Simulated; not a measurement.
# How settings change the result for random rock-salt alloy of CaS and PbS (64 atoms)

One fixed geometry of random rock-salt alloy of CaS and PbS (64 atoms) is solved on a ladder of settings. A setting counts as converged where the r.m.s. difference of forces stays under 1 % of the r.m.s. force.

Program: an electronic-structure code. Level of theory: Kohn-Sham DFT, PBE, PAW (set soft_2), plane waves. Results are calculated unless marked as measured.

### 1. Set-up

The cell holds 64 atoms: 28 Ca, 32 S and 4 Pb. Cell: a = 11.442 Å, b = 11.442 Å, c = 11.442 Å, α = 90.0°, β = 90.0°, γ = 90.0°. It derives from CaS (rock-salt) and PbS, repeated 2×2×2. Rock-salt CaS, 2 x 2 x 2 conventional cells, 4 of 32 Ca sites given to Pb at random (x = 0.125), lattice by Vegard's rule (a = 5.721 Å); not relaxed, displaced by a Gaussian of 0.02 Å.

Before any run, some limits are plain. The host structure and its lattice constant were typed by rule, without a check against the phase diagram. Only the Γ point is sampled in the main run, in a cell whose shortest periodic width is 11 Å. The levels lack spin–orbit coupling, which is large for the heavy elements here.

### 2. Plane-wave single point

The first run fixes the reference, at a cutoff of 420 eV.

Contents of input.yaml:

```yaml
crystal:
  lattice:
    - [11.4416, 0.0, 0.0]
    - [0.0, 11.4416, 0.0]
    - [0.0, 0.0, 11.4416]
  atoms:
    - { symbol: Ca, position: [0.00097, 0.0046, 0.00049] }
    - { symbol: S, position: [0.25058, 0.0029, 0.99925] }
    - { symbol: Ca, position: [0.9997, 0.25124, 0.24902] }
    - { symbol: S, position: [0.25232, 0.2483, 0.2474] }
    - { symbol: Ca, position: [0.24917, 0.99898, 0.25243] }
    - { symbol: S, position: [0.99996, 0.99994, 0.24781] }
    - { symbol: Ca, position: [0.24803, 0.24854, 0.00027] }
    - { symbol: S, position: [0.00122, 0.24888, 0.00083] }
    - { symbol: Pb, position: [0.0023, 0.00012, 0.49934] }
    - { symbol: S, position: [0.24719, 0.99747, 0.49755] }
    - { symbol: Ca, position: [0.99839, 0.24932, 0.75013] }
    - { symbol: S, position: [0.24639, 0.24995, 0.74901] }
    - { symbol: Ca, position: [0.25041, 0.00166, 0.74646] }
    - { symbol: S, position: [0.99886, 0.99973, 0.74991] }
    - { symbol: Pb, position: [0.25173, 0.25073, 0.50043] }
    - { symbol: S, position: [0.00104, 0.25008, 0.50123] }
    - { symbol: Ca, position: [0.00042, 0.49682, 0.00131] }
    - { symbol: S, position: [0.24842, 0.50145, 0.99698] }
    - { symbol: Ca, position: [0.99686, 0.74816, 0.25052] }
    - { symbol: S, position: [0.25249, 0.74834, 0.25109] }
    - { symbol: Ca, position: [0.24894, 0.49907, 0.25164] }
    - { symbol: S, position: [0.00389, 0.4995, 0.25181] }
    - { symbol: Ca, position: [0.25043, 0.75165, 0.99923] }
    - { symbol: S, position: [0.99943, 0.75406, 0.00069] }
    - { symbol: Pb, position: [0.99776, 0.49968, 0.49692] }
    - { symbol: S, position: [0.25478, 0.49897, 0.50016] }
    - { symbol: Ca, position: [0.99892, 0.7496, 0.75232] }
    - { symbol: S, position: [0.24687, 0.75099, 0.7495] }
    - { symbol: Ca, position: [0.25066, 0.49862, 0.75006] }
    - { symbol: S, position: [0.99833, 0.49713, 0.74817] }
    - { symbol: Ca, position: [0.25008, 0.75087, 0.49926] }
    - { symbol: S, position: [0.9998, 0.75027, 0.50004] }
    - { symbol: Ca, position: [0.50176, 0.00125, 0.99953] }
    - { symbol: S, position: [0.74804, 0.99877, 0.99983] }
    - { symbol: Ca, position: [0.499, 0.24821, 0.25107] }
    - { symbol: S, position: [0.74997, 0.25117, 0.24881] }
    - { symbol: Ca, position: [0.74787, 0.00061, 0.25099] }
    - { symbol: S, position: [0.50005, 0.00103, 0.24816] }
    - { symbol: Ca, position: [0.7486, 0.2499, 0.00125] }
    - { symbol: S, position: [0.49836, 0.2511, 0.00214] }
    - { symbol: Ca, position: [0.50017, 0.9989, 0.49736] }
    - { symbol: S, position: [0.7515, 0.99783, 0.50092] }
    - { symbol: Ca, position: [0.49894, 0.24863, 0.75128] }
    - { symbol: S, position: [0.75263, 0.25098, 0.75201] }
    - { symbol: Ca, position: [0.7482, 0.00072, 0.75107] }
    - { symbol: S, position: [0.5003, 0.00048, 0.74825] }
    - { symbol: Ca, position: [0.7479, 0.25118, 0.49953] }
    - { symbol: S, position: [0.49783, 0.25045, 0.4988] }
    - { symbol: Ca, position: [0.50132, 0.49788, 0.9986] }
    - { symbol: S, position: [0.75094, 0.4999, 0.00088] }
    - { symbol: Ca, position: [0.50133, 0.75022, 0.25212] }
    - { symbol: S, position: [0.74848, 0.74964, 0.24859] }
    - { symbol: Ca, position: [0.74814, 0.49686, 0.24976] }
    - { symbol: S, position: [0.49613, 0.50338, 0.24812] }
    - { symbol: Ca, position: [0.75378, 0.74827, 0.003] }
    - { symbol: S, position: [0.49885, 0.75059, 0.00219] }
    - { symbol: Ca, position: [0.49972, 0.50084, 0.50089] }
    - { symbol: S, position: [0.75206, 0.49922, 0.49935] }
    - { symbol: Ca, position: [0.50237, 0.74969, 0.74988] }
    - { symbol: S, position: [0.75101, 0.74822, 0.74939] }
    - { symbol: Pb, position: [0.75254, 0.49988, 0.74777] }
    - { symbol: S, position: [0.50095, 0.50061, 0.74787] }
    - { symbol: Ca, position: [0.74893, 0.75227, 0.49997] }
    - { symbol: S, position: [0.50126, 0.7473, 0.50004] }
kpoints:
  mp_grid: { grid: [1, 1, 1] }
hamiltonian:
  xc: pbe
scf:
  occupations: { method: fermi_dirac, width: 0.025 }
output:
  forces: true
  stress: true
  populations: true
  dos:
    method: { smearing: { sigma: 0.08 } }
    de: 0.1
    projected: { site_lists: { Ca: [Ca], Pb: [Pb], S: [S] } }
  eigenvalues: true
  write_density: true
  write_potential: true
  volumetric_format: npy
  elf: true
```

On the command line:

```
> dft run input.yaml --threads 4 --pin off --max-ram 8192MiB --backend cpu --events-out ev --progress --plain --runs-dir out
```

Numbers of over 12 decimals in the logs are rounded to 6 here.

Output:

```text
Engine: dft, aarch64-unknown-linux-gnu
Pseudopotentials: kind: paw
Pseudopotential: Ca, paw, valence charge 10, recommended cutoff 420 eV (normal), Ca.paw
Pseudopotential: S, paw, valence charge 6, recommended cutoff 420 eV (normal), S.paw
Pseudopotential: Pb, paw, valence charge 14, recommended cutoff 420 eV (normal), Pb.paw
[... 5 lines on functional and potentials left out ...]
Crystal: 64 atoms, lattice volume = 1497.822 Å³
Basis set: ecut = 420 eV, 29279 PW (Γ), exchange–correlation on 160×160×160 points (8 copies of the dense FFT grid, shifted against one another)
Bands: 328, of which v1, the nominal top of the filled ones, is band 264 counted from 1 (263 counted from 0)
Symmetry: 1 space group operations
Space group: P1 (ITA 1), of the structure as read, at distance tolerance 1.1e-4 Å
k-points: 1
[... 7 lines on functional and potentials left out ...]
Initial density: superposition of atomic densities (neutral atoms: chi_scale 0, normalization atom), corrected by the library's trained network
Initial wavefunctions: pseudopotential atomic-orbital guess
Functional: x = pbe(κ = 0.804, μ = 0.219515), c = pbe(β = 0.066725)
SCF iter   1: F=—  HF=-127487.096201 eV  |F-HF|=—  |Δ(HF+E_count)|=         —  Δρ=2.28e-3  dr2=1.05e-1  ethr=1.77e-3  ⟨swp⟩=13.0  Hψ=1996  notcnv=0  defer=15
preconditioner: auto → Resta (q_TF=auto, 2.293 Å⁻¹)  ε∞=3.8  [insulator: Δε(μ)=1.703 eV  Ē_g=10.028 eV  σ=0.025 eV  W_gap=1.00  n_scr=304 (ndim 8)  ℏωp=16.7 eV  f_vac=0.000  D(μ)=0.00/eV (n_scr^D=0)  ε∞_Penn≈3.8]
SCF iter   2: F=—  HF=-127487.085352 eV  |F-HF|=—  |Δ(HF+E_count)|=   1.08e-2  Δρ=1.14e-3  dr2=1.96e-2  ethr=1.99e-5  ⟨swp⟩=2.0  Hψ=517  notcnv=0  defer=54
SCF iter   3: F=—  HF=-127487.084161 eV  |F-HF|=—  |Δ(HF+E_count)|=   1.19e-3  Δρ=3.22e-4  dr2=1.75e-3  ethr=3.72e-6  ⟨swp⟩=2.0  Hψ=402  notcnv=0  defer=54
SCF iter   4: F=—  HF=-127487.084279 eV  |F-HF|=—  |Δ(HF+E_count)|=   1.18e-4  Δρ=6.13e-5  dr2=9.03e-5  ethr=3.31e-7  ⟨swp⟩=2.0  Hψ=424  notcnv=0  defer=54
SCF iter   5: F=—  HF=-127487.088637 eV  |F-HF|=—  |Δ(HF+E_count)|=   4.36e-3  Δρ=2.19e-5  dr2=7.08e-6  ethr=1.71e-8  ⟨swp⟩=3.0  Hψ=535  notcnv=0  defer=54
SCF iter   6: F=—  HF=-127487.088641 eV  |F-HF|=—  |Δ(HF+E_count)|=   4.26e-6  Δρ=4.93e-6  dr2=6.71e-7  ethr=1.34e-9  ⟨swp⟩=2.0  Hψ=424  notcnv=0  defer=54
SCF iter   7: F=-127487.088642 eV  HF=-127487.088642 eV  |F-HF|=2.11e-8  |Δ(HF+E_count)|=   7.43e-8  Δρ=1.64e-6  dr2=5.15e-8  ethr=1.89e-11  ⟨swp⟩=28.0  Hψ=3122  notcnv=0
SCF 1 converged in 7 iterations: F = -127487.088642 eV  dr2 = 5.15e-8
  greatest PAW one-centre occupation: 0.995 electrons in one spin orbital (limit 2), on the Ca atom at site 56 (counted from 0), in its partial waves of l = 0
SCF converged after 7 iterations
Free energy (F): -127487.088642 eV
Harris-Foulkes:  -127487.088642 eV  (|F-HF|=2.11e-8)
Internal energy: -127487.088642 eV  (E = F + TS)
E sigma→0 (E₀):  -127487.088642 eV
Fermi energy:    7.878851 eV
--- Per-component energies (eV) ---
  E_band       = -3978.085050
  E_kinetic    = 12408.174065
  E_local      = -28272.374777  (includes V_loc(G=0)·N_el)
  E_nonlocal   = 4080.722332
  E_hartree    = 9640.721261
  E_xc         = -7888.556702
  E_vxc        = -8192.429724  (∫ρ·V_xc dr)
  E_paw        = -84854.772899  (= ΣΔE_a)
  E_vpaw       = -3283.620619  (= ΣTr[D̂ρ^β])
  E_aug_tail   = 0.000086  (compensation charges beyond the density's cutoff)
  E_ewald      = -32601.002007
  E_smearing   = -0.000000  (= −TS)
  E_closure    = 0.000000  (closes the sum)
  Σ components = -127487.088642   (vs F -127487.088642, Δ=0.00e0)
--- Forces (eV/Å), atoms counted from 1 ---
  atom   1  Ca    -0.03335070    -0.25401354    -0.05584965
  atom   2  S      0.03153769    -0.13840561    -0.02091970
  atom   3  Ca     0.07503471    -0.14670754     0.14793267
  atom   4  S     -0.16086653     0.05282344    -0.41886830
  atom   5  Ca    -0.00404343    -0.03839080    -0.25610948
  atom   6  S     -0.03771825     0.05113133    -0.42550858
  atom   7  Ca     0.11016496     0.10896399    -0.02743332
  atom   8  S     -0.17422972     0.14289069     0.00114622
  atom   9  Pb    -0.23363715    -0.04822746     0.00347309
  atom  10  S      0.82780971    -0.45599771     0.09796850
  atom  11  Ca     0.04839003    -0.02672722    -0.06712869
  atom  12  S      0.19967157    -0.03846194     0.61536668
  atom  13  Ca    -0.08293687    -0.12914392     0.19293782
  atom  14  S      0.05475394     0.04761201     0.51351758
[...]
atom  63  Ca     0.15209778    -0.10597804     0.00187281
  atom  64  S     -0.01226171     0.19523876     0.05588981
  max |Σ_I F_I| component: 9.65e-5 eV/Å
--- Stress (GPa, compression-positive) ---
        1.464239       0.002159      -0.013814
        0.002159       2.160953       0.000717
       -0.013814       0.000717       1.419606
  P = ⅓ Tr σ = 1.6816 GPa (16.816 kbar)
--- Band table (eV) ---
  k-point 0: bands = ["-33.3102", "-33.2178", "-33.2025", "-33.1951", [... 312 levels ...], "11.4455", "11.4531", "11.4583", "11.4719", "11.4926", "11.5083", "11.5098", "11.5183", "11.5698", "11.5835", "11.5932", "11.5982"]
--- Löwdin populations: 64 sites ---
  site symbol       q [e]
     0     Ca      8.4488
     1      S      7.3098
     2     Ca      8.4103
[...]
63      S      7.3110
  spilling = 0.014709 (of n_electrons = 528.000000)
```

Elapsed: 77 s, on 4 threads of Arm Neoverse N1, shared host; peak memory 1.7 GiB.

Reading the cycles: dr2 is the Hartree energy of the density residual (eV), the measure of convergence; HF is the Harris–Foulkes estimate of the energy, which meets the free energy F at convergence.

Numbers from this run:

* free energy: -127487.0886 eV
* free energy per atom: -1991.9858 eV/atom
* SCF cycles: 7
* pressure: 1.682 GPa
* r.m.s. force component: 0.2315 eV/Å
* longest force: 1.006 eV/Å
* Fermi energy: 7.879 eV
* gap (highest filled to lowest empty level): 1.604 eV
* spilling of the projection: 0.01471

The r.m.s. force component of 0.23 eV/Å and the pressure of 1.7 GPa set the scale for the differences below.

### 3. Norm-conserving potentials (925 eV)

Another set of potentials is tried, to see how much of the result hangs on them. Both sets freeze the same number of core electrons. Besides, the cutoff goes from 420 to 925 eV.

This step: Kohn-Sham DFT, PBE, norm-conserving pseudopotentials, plane waves.

input.yaml, the sections that differ from step 2:

```yaml
hamiltonian:
  xc: pbe
  pseudopotentials: { kind: nc }
output:
  forces: true
  stress: true
  populations: true
  dos:
    method: { smearing: { sigma: 0.15 } }
    de: 0.1
    projected: { site_lists: { Ca: [Ca], Pb: [Pb], S: [S] } }
  eigenvalues: true
# crystal, kpoints, scf: as in step 2
```

Output:

```text
[...]
Crystal: 64 atoms, lattice volume = 1497.822 Å³
Basis set: ecut = 925.187132 eV, 95769 PW (Γ), exchange–correlation on 240×240×240 points (8 copies of the dense FFT grid, shifted against one another)
Bands: 328, of which v1, the nominal top of the filled ones, is band 264 counted from 1 (263 counted from 0)
Symmetry: 1 space group operations
[...]
k-points: 1
[...]
SCF iter   1: F=—  HF=-48277.156574 eV  |F-HF|=—  |Δ(HF+E_count)|=         —  Δρ=6.60e-2  dr2=4.94e2  ethr=3.10e-3  ⟨swp⟩=54.0  Hψ=6442  notcnv=0  defer=33
[...]
SCF iter  12: F=—  HF=-48219.309778 eV  |F-HF|=—  |Δ(HF+E_count)|=   9.46e-8  Δρ=3.22e-6  dr2=1.04e-7  ethr=1.89e-11  ⟨swp⟩=99.0  Hψ=8789  notcnv=0
SCF iter  13: F=-48219.309778 eV  HF=-48219.309778 eV  |F-HF|=4.51e-10  |Δ(HF+E_count)|=   2.93e-8  Δρ=4.77e-7  dr2=3.10e-9  ethr=1.89e-11  ⟨swp⟩=9.0  Hψ=1653  notcnv=0
SCF 1 converged in 13 iterations: F = -48219.309778 eV  dr2 = 3.10e-9
SCF converged after 13 iterations
Free energy (F): -48219.309778 eV
[...]
Internal energy: -48219.309778 eV  (E = F + TS)
E sigma→0 (E₀):  -48219.309778 eV
Fermi energy:    7.975366 eV
[...]
Σ components = -48219.309778   (vs F -48219.309778, Δ=0.00e0)
--- Forces (eV/Å), atoms counted from 1 ---
  atom   1  Ca    -0.03310577    -0.25349343    -0.05566791
  atom   2  S      0.03136238    -0.13801018    -0.02089980
  atom   3  Ca     0.07466190    -0.14645991     0.14679937
  atom   4  S     -0.16057934     0.05273128    -0.42120615
[...]
atom  64  S     -0.01203139     0.19507168     0.05576394
  max |Σ_I F_I| component: 3.07e-5 eV/Å
--- Stress (GPa, compression-positive) ---
        1.416764       0.002159      -0.013862
        0.002159       2.111885       0.000707
       -0.013862       0.000707       1.371629
  P = ⅓ Tr σ = 1.6334 GPa (16.334 kbar)
--- Band table (eV) ---
[...]
--- Löwdin populations: 64 sites ---
  site symbol       q [e]
     0     Ca      8.4582
     1      S      7.3067
     2     Ca      8.4181
[...]
63      S      7.3079
  spilling = 0.014424 (of n_electrons = 528.000000)
```

Elapsed: 7.3 min, on 4 threads; peak memory 4.2 GiB; 19 min of CPU time.

Forces differ from the reference by 0.91 meV/Å r.m.s., 0.39 % of their size; the pressure by -0.048 GPa. It took 7.3 min and 13 cycles; the reference's time can't be set against it, since the two runs asked for unlike analyses.

### 4. Cutoff 350 eV

A lower cutoff means fewer plane waves; the question is what that does to the forces. It goes from 420 to 350 eV.

This step: Kohn-Sham DFT, PBE, PAW (set soft_2), plane waves.

input.yaml, the sections that differ from step 3:

```yaml
hamiltonian:
  xc: pbe
output:
  forces: true
  stress: true
  populations: true
  dos:
    method: { smearing: { sigma: 0.08 } }
    de: 0.1
    projected: { site_lists: { Ca: [Ca], Pb: [Pb], S: [S] } }
  eigenvalues: true
basis:
  ecutwfc: "350 eV"
# crystal, kpoints, scf: as in step 3
```

Output:

```text
Warning: basis.ecutwfc = 350 eV is below the records' recommended 420 eV, and the density's cutoff is lower with it unless basis.ecutrho_ratio is high enough to keep the records' density cutoff: compare with a run at a higher cutoff
[...]
Crystal: 64 atoms, lattice volume = 1497.822 Å³
Basis set: ecut = 350 eV, 22143 PW (Γ), exchange–correlation on 144×144×144 points (8 copies of the dense FFT grid, shifted against one another)
Bands: 328, of which v1, the nominal top of the filled ones, is band 264 counted from 1 (263 counted from 0)
Symmetry: 1 space group operations
[...]
k-points: 1
[...]
SCF iter   1: F=—  HF=-127487.039105 eV  |F-HF|=—  |Δ(HF+E_count)|=         —  Δρ=2.29e-3  dr2=1.05e-1  ethr=1.77e-3  ⟨swp⟩=15.0  Hψ=2205  notcnv=0  defer=25
[...]
SCF iter   6: F=—  HF=-127487.024083 eV  |F-HF|=—  |Δ(HF+E_count)|=   4.92e-6  Δρ=6.62e-6  dr2=1.23e-6  ethr=1.67e-9  ⟨swp⟩=2.0  Hψ=424  notcnv=0  defer=53
SCF iter   7: F=-127487.024083 eV  HF=-127487.024083 eV  |F-HF|=3.86e-8  |Δ(HF+E_count)|=   4.17e-8  Δρ=1.94e-6  dr2=6.38e-8  ethr=1.89e-11  ⟨swp⟩=19.0  Hψ=2282  notcnv=0
SCF 1 converged in 7 iterations: F = -127487.024083 eV  dr2 = 6.38e-8
[...]
SCF converged after 7 iterations
Free energy (F): -127487.024083 eV
[...]
Internal energy: -127487.024083 eV  (E = F + TS)
E sigma→0 (E₀):  -127487.024083 eV
Fermi energy:    7.879466 eV
[...]
Σ components = -127487.024083   (vs F -127487.024083, Δ=0.00e0)
--- Forces (eV/Å), atoms counted from 1 ---
  atom   1  Ca    -0.03340476    -0.25402941    -0.05593068
  atom   2  S      0.03153849    -0.13851563    -0.02088427
  atom   3  Ca     0.07508388    -0.14676751     0.14789081
  atom   4  S     -0.16099340     0.05285646    -0.41895344
[...]
atom  64  S     -0.01233744     0.19537097     0.05590465
  max |Σ_I F_I| component: 5.82e-5 eV/Å
--- Stress (GPa, compression-positive) ---
        1.465104       0.002178      -0.013845
        0.002178       2.161721       0.000710
       -0.013845       0.000710       1.420474
  P = ⅓ Tr σ = 1.6824 GPa (16.824 kbar)
--- Band table (eV) ---
[...]
--- Löwdin populations: 64 sites ---
  site symbol       q [e]
     0     Ca      8.4487
     1      S      7.3099
     2     Ca      8.4102
[...]
63      S      7.3112
  spilling = 0.014705 (of n_electrons = 528.000000)
```

It took 50 s on 4 threads; peak memory 1.3 GiB.

The program notes that the cutoff lies under the one recommended for these potentials.

Forces differ from the reference by 0.092 meV/Å r.m.s., 0.040 % of their size, well within a tolerance of 1 %; the energy by +1.0 meV/atom.

(Continued in part 2 of 3.)

[Logs are printed without paths, hosts, clocks, repeated set-up lines and the standing remarks that a program may print on its own settings, such as how far it seeks lower states.]

[Hosts, paths, dates, database ids (printed as entryN), source tags and the programs' standing remarks are cut or masked in the printed files.]
